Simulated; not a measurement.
# Quasi-harmonic thermodynamics of CdTe (F-43m), part 2 of 3

Aim: the lattice, expansion, heat capacity and bulk modulus of CdTe as it warms.

DFT RPBE, scalar-relativistic, plane waves, PAW.

So far. Step 2 (Probe on a coarse mesh): The start is under 6.0 GPa at this level and looks like an insulator or semiconductor on this mesh. The relaxed cell has a = 6.722 Å (conventional setting).

The database entry behind the starting cell differs from later determinations by our own check (an axis about 1.1 % short against later determinations), so it need not match the best structure at ambient conditions.

**5. Tight relaxation**

The thresholds are tightened for a last relaxation ahead of the phonons, and where mesh or smearing change with them the cell follows.

The input, input.yaml:

```yaml
crystal:
  lattice:
    - [0.0, 3.36124375, 3.36124375]
    - [3.36124375, 0.0, 3.36124375]
    - [3.36124375, 3.36124375, 0.0]
  atoms:
    - { symbol: Cd, position: [0.0, 0.0, 0.0] }
    - { symbol: Te, position: [0.25, 0.25, 0.25] }
kpoints:
  mp_grid: { grid: [12, 12, 12] }
hamiltonian:
  xc: rpbe
scf:
  occupations: { method: fixed }
output:
  forces: true
  stress: true
  eigenvalues: true
  write_density: true
  write_potential: true
  elf: true
  volumetric_format: npy
relax:
  adjacent_minimum: "off"
  f_tol: 0.001
  max_steps: 60
  cell: { stress_tol: 0.01 }
```

Run with:

```console
$ dft run input.yaml --threads 2 --pin off --max-ram 5120MiB --backend cpu --events-out ev --progress --plain --runs-dir out
```

Numbers of over 12 decimals in the logs are rounded to 6 here.

The program printed:

```text
[...]
Crystal: 2 atoms, lattice volume = 75.950 Å³
Basis set: ecut = 420 eV, 1459 PW (Γ), exchange–correlation on 64×64×64 points (8 copies of the dense FFT grid, shifted against one another)
Bands: 22, of which v1, the nominal top of the filled ones, is band 18 counted from 1 (17 counted from 0)
Symmetry: 24 space group operations
[...]
k-points: 72 of 1728 (time reversal used)
[...]
SCF iter   1: F=—  HF=-15252.558579 eV  |F-HF|=—  |Δ(HF+E_count)|=         —  Δρ=2.31e-3  dr2=3.49e-3  ethr=1.77e-3  ⟨swp⟩=4.9  Hψ=6146  notcnv=0  defer=134
[...]
SCF iter   6: F=-15252.558326 eV  HF=-15252.558326 eV  |F-HF|=1.17e-7  |Δ(HF+E_count)|=   6.66e-7  Δρ=4.86e-6  dr2=1.09e-8  ethr=2.78e-10  ⟨swp⟩=12.6  Hψ=12101  notcnv=0
SCF 1 converged in 6 iterations: F = -15252.558326 eV  dr2 = 1.09e-8
[...]
relax step   1: F+E_penalty+E_count = -15252.55832572 eV  Δ(F+E_penalty+E_count) = +0.000e0 eV  max|allowed force component| = 9.021e-17 eV/Å  Δτ_max = 0.0000 Å  P = -0.049 GPa  Ω = 75.950 Å³  (6 SCF iters, dr2 threshold 1.00e-7 eV, accepted)
Crystal: 2 atoms, lattice volume = 75.813 Å³
[...]
SCF iter   4: F=-15252.558372 eV  HF=-15252.558372 eV  |F-HF|=1.75e-10  |Δ(HF+E_count)|=   1.58e-8  Δρ=1.91e-6  dr2=2.22e-9  ethr=1.68e-11  ⟨swp⟩=8.6  Hψ=11140  notcnv=0
SCF 2 converged in 4 iterations: F = -15252.558372 eV  dr2 = 2.22e-9
relax step   2: F+E_penalty+E_count = -15252.55837219 eV  Δ(F+E_penalty+E_count) = -4.647e-5 eV  max|allowed force component| = 5.378e-17 eV/Å  Δτ_max = 0.0000 Å  P = +0.005 GPa  Ω = 75.813 Å³  energy of the carried Pulay correction = +2.760e-5 eV  (4 SCF iters, dr2 threshold 6.05e-9 eV, accepted)
[...]
SCF iter   6: F=-15252.558337 eV  HF=-15252.558337 eV  |F-HF|=3.64e-12  |Δ(HF+E_count)|=  1.09e-11  Δρ=2.12e-8  dr2=3.23e-13  ethr=1.00e-12  ⟨swp⟩=9.5  Hψ=8080  notcnv=0
SCF 3 converged in 6 iterations: F = -15252.558337 eV  dr2 = 3.23e-13
relax step   3: F+E_penalty+E_count = -15252.55833678 eV  Δ(F+E_penalty+E_count) = +3.541e-5 eV  max|allowed force component| = 5.089e-17 eV/Å  Δτ_max = 0.0000 Å  P = +0.006 GPa  Ω = 75.813 Å³  stress off target by 5.58e-3 GPa  SCF on the basis re-selected at this cell (its energy is not comparable with the rows above)  (6 SCF iters)
basis re-selected at this cell: Δ(F+E_penalty+E_count) = +3.541e-5 eV, ΔP = +0.000 GPa vs the last step (what re-selecting the basis moved, of the pressure what is left beyond the Pulay correction that the steps carried, after the strain that the cell walked since its last selection, with what the two solves' SCF thresholds leave and, on support functions, any second-order correction that the steps lacked; it is no m [...]
SCF converged after 6 iterations
Free energy (F): -15252.558337 eV
[...]
Internal energy: -15252.558337 eV  (E = F + TS)
E sigma→0 (E₀):  -15252.558337 eV
Fermi energy:    6.144529 eV
[...]
--- Stress (GPa, compression-positive) ---
        0.005579       0.000000       0.000000
        0.000000       0.005579       0.000000
        0.000000       0.000000       0.005579
  P = ⅓ Tr σ = 0.0056 GPa (0.056 kbar)
--- Band table (eV; the first three rows and the last of 72) ---
  k-point 0: bands = [... 14 lower, -1.6472, 6.1445, 6.1445, 6.1445, 6.7493, 10.8808, 10.8808, 10.8808]
  k-point 1: bands = [... 14 lower, -1.6475, 5.4850, 6.0946, 6.0946, 7.3054, 10.8379, 10.9666, 10.9666]
  k-point 2: bands = [... 14 lower, -1.6478, 4.5902, 5.9660, 5.9660, 7.8386, 10.9450, 11.1721, 11.1721]
  k-point 71: bands = [... 14 lower, -1.2084, 2.4919, 4.2603, 4.4059, 10.0617, 11.0102, 11.6862, 12.6492]
--- Relaxed structure (2 steps of the walk, 2 accepted, 1 SCFs on fresh bases) ---
[...]
cell:  # Å, volume = 75.8128 Å³
    - [0, 3.359213, 3.359213]
    - [3.359213, 0, 3.359213]
    - [3.359213, 3.359213, 0]
  atoms:
    - { symbol: Cd, position: [0, 0, 0] }
    - { symbol: Te, position: [0.250000, 0.250000, 0.250000] }
```

Wall time 21 s (2 threads of Arm Neoverse V1, shared host); peak memory 0.45 GiB; 41 s of CPU time.

Little changed from the start: no atom moved by 0.005 Å and no cell edge by 0.1 %.

Numbers from this step:

| Item | Value |
| --- | --- |
| pressure | 0.005579 GPa |
| gap on the k-mesh | 0.6048 eV |
| volume per atom | 37.91 Å³ |

Electrostatic potential energy in the ac plane of a cell with a along [110], b along [-110] and c along [001] of the cube at fractional y = 0.000, with atoms of Cd and Te within 0.2 Å of it. With pseudopotentials it is smooth inside the atoms' cores, unlike the true potential.

Ten even steps from '0' (-20 eV) to '9' (20 eV), each cell a mean:
```
002566666652000046666666300
014665335663100256543456520
346642332466434565324235653
666525995256666664389834666
777528998257777763499943677
777525995257777764389834677
777642432467777775234335777
777765335677777776543456777
777776667777777777766677777
777777777777777777777777777
777777777777777777777777777
777777777777777777777777777
777777777777777777777777777
777777777777777777777777777
777777777777777777777777777
566777777776655677777777765
135677777765212467777777642
002677777752000146777776410
001567777651000036777776300
```
Columns run along a (9.5 Å; values clipped at the 3rd and 97th percentile), rows up along c (6.7 Å), edges of the conventional cell, whose origin can differ from the input's. Atoms in or near the plane, at fractional coordinates: Cd at (0.50, 0.00), Cd at (0.00, 0.00), Te at (0.75, 0.75), Te at (0.25, 0.75).

Valence density in the ac plane of a cell with a along [110], b along [-110] and c along [001] of the cube at fractional y = 0.000, with atoms of Cd and Te within 0.2 Å of it. It is the smooth field of the valence electrons, not physical close to the nuclei.

Ten steps, logarithmic in the rise over the least value, from '0' (0 e/Å³) to '9' (23 e/Å³), each cell a mean:
```
974111111114798621111111268
652112222112566421122211246
321123553211232212245422122
111136775311111112478742111
001137887311000012589852100
000136886310000012478742100
000123553210000001245421000
000012222100000001122211000
000001111000000000011100000
000000000000000000000000000
000000000000000000000000000
000000000000000000000000000
000000000000000000000000000
000000000000000000000000000
000000000000000000000000000
110000000000111100000000011
531000000001354210000000124
863100000013687520000000257
985100000015899631000001369
```
Columns run along a (9.5 Å), rows up along c (6.7 Å), edges of the conventional cell, whose origin can differ from the input's. Atoms in or near the plane, at fractional coordinates: Cd at (0.50, 0.00), Cd at (0.00, 0.00), Te at (0.75, 0.75), Te at (0.25, 0.75).

ELF in the ac plane of a cell with a along [110], b along [-110] and c along [001] of the cube at fractional y = 0.000, with atoms of Cd and Te within 0.2 Å of it. It is the smooth field of the valence electrons, not physical close to the nuclei.

Ten even steps from '_' (0.00) to '@' (0.84), each cell a mean:
```
%%**--::==########==::--**%%##++::--**######++--::++%%
++==::--####****####--::==++++--::++####**####++::--++
--::::**##++====++##**::::--::::==##**++==++**##==::::
..::==##**--....--**##==::....--**##++..__..++##**--..
..::**##++::____::++##**::....==##**==__..__==**##==..
__::**##**--__..--**##**::__..==##**==..__..==**##==..
__..==##**++====++**##==..____--**##**======**##**--__
____--++####****####++--______..==**##******##**==..__
____..--++########++--..________::==**######**==::____
______..::==++++==::..____________..--==++==--..______
__________........____________________......__________
______________________________________________________
______________________________________________________
..________________________..__________________________
......________________............______________......
::::....____________....::::::......__________......::
==--::....________....::--====--::..__________..::--==
##++--::............::--++##**==::..............::==**
@@##==::::--====--::::==##@@%%++--::--==++==--::--++%%
```
Columns run along a (9.5 Å), rows up along c (6.7 Å), edges of the conventional cell, whose origin can differ from the input's. Atoms in or near the plane, at fractional coordinates: Cd at (0.50, 0.00), Cd at (0.00, 0.00), Te at (0.75, 0.75), Te at (0.25, 0.75).

The residual pressure is 0.0056 GPa, small enough for phonons.

**6. An input with a fault**

This input was changed on purpose, to see how the program answers.

The input, input.yaml:

```yaml
crystal:
  lattice:
    - [0.0, 3.3592130007, 3.3592130007]
    - [3.3592130007, 0.0, 3.3592130007]
    - [3.3592130007, 3.3592130007, 0.0]
  atoms:
    - { symbol: Cd, position: [0.0, 0.0, 0.0] }
    - { symbol: Te, position: [0.25, 0.25, 0.25] }
kpoints:
  mp_grid: { grid: [12, 12, 12] }
hamiltonian:
  xc: rpbe
scf:
  occupations: { method: fixed }
  max_iter: 60
output:
  eigenvalues: true
phonons:
  method: dfpt
  qmesh: [4, 4, 4]
  thermal_expansion: { tmax: 1000 }
```

The program printed:

```text
Error: YAML parse error: error: line 21 column 24: unknown field `tmax`, expected one of pressure
  --> <input>:21:24
   |
19 |   method: dfpt
20 |   qmesh: [4, 4, 4]
21 |   thermal_expansion: { tmax: 1000 }
   |                        ^ unknown field `tmax`, expected one of pressure
```

Wall time 0.01 s (2 threads); peak memory 0.05 GiB.

The input was rejected at the start.

The program's message: “Error: YAML parse error: error: line 21 column 24: unknown field `tmax`, expected one of pressure
  --> <input>:21:24
   |
19 |   method: dfpt
20 |   qmesh: [4, 4, 4]
21 |   thermal_expansion: { tmax: …”

The fault put into the input: a key of another program.

(Continued in part 3 of 3.)

[Logs are printed without paths, hosts, clocks, repeated set-up lines and the standing remarks that a program may print on its own settings, such as how far it seeks lower states.]

[Hosts, paths, dates, database ids (printed as entryN), source tags and the programs' standing remarks are cut or masked in the printed files.]

[A step with changed settings may run another functional than the one named; its input shows which.]
